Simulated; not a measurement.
Some values are withheld and marked by numbers in brackets.

### LiMgF3 (built on the sites of a database entry of BaLiF3): phonons and vibrational spectra

The structure is cubic, space group Pm-3m (No. 221). Conventional cell: a = 3.581 Å, b = 3.581 Å, c = 3.581 Å, α = 90.00°, β = 90.00°, γ = 90.00°. Nearest to Mg lie 12 F at 2.53 Å. Nearest to Li lie 6 F at 1.79 Å. F has 2 Li at 1.79 Å and 4 Mg at 2.53 Å nearest. Farther neighbours and most contacts between anions are not listed.

```xyz
5
Lattice="3.5810 0.0000 0.0000 0.0000 3.5810 0.0000 0.0000 0.0000 3.5810" Properties=species:S:1:pos:R:3 pbc="T T T"
Mg    0.0000    0.0000    0.0000
Li    1.7905    1.7905    1.7905
F     0.0000    1.7905    1.7905
F     1.7905    1.7905    0.0000
F     1.7905    0.0000    1.7905
```

* method: DFT PBEsol, scalar-relativistic, plane waves, PAW
* program: unnamed code
* settings of one run: cutoff 420 eV, 8×8×8 k-mesh, 4×4×4 q-mesh, fixed occupations
* cost: 5 runs, 16 min in all on 4 threads of Arm Neoverse N1, shared host (the runs of this entry)
* notes: The structure was built from a prototype and need not be the compound’s stable phase. The program’s warnings: vibrations at or below zero. The starting cell was built on a prototype and not taken from a measurement, so the phase need not exist. These are harmonic frequencies at zero temperature: anharmonic shifts, linewidths and thermal expansion are left out.
* space group after relaxation (within 0.01 Å): Pm-3m
* volume per atom: 9.18 Å³
* gap on the k-mesh: 3.74 eV
* highest optical mode at the zone centre (no LO-TO term): [1]
* top of the zone-centre spectrum with the field: 749 cm⁻¹
* lowest optical zone-centre mode: -228 cm⁻¹
* mean high-frequency dielectric constant: 2.43
* largest Born charge (third of the trace): 2.42 e
* lowest mode on the q mesh (acoustic modes at Γ apart): -287 cm⁻¹
* highest frequency on the path or at a solved wavevector: 749 cm⁻¹
* imaginary modes on the 4×4×4 q mesh: yes

**Question.** What are the withheld values?

[1] highest optical mode at the zone centre (no LO-TO term) (LiMgF3 (built on the sites of a database entry of BaLiF3)): 683 cm⁻¹. Without the field, the optical modes at Γ span -228 to 683 cm⁻¹ (negative means imaginary).

[Logs are printed without paths, hosts, clocks, repeated set-up lines and the standing remarks that a program may print on its own settings, such as how far it seeks lower states.]

[Hosts, paths, dates, database ids (printed as entryN), source tags and the programs' standing remarks are cut or masked in the printed files.]
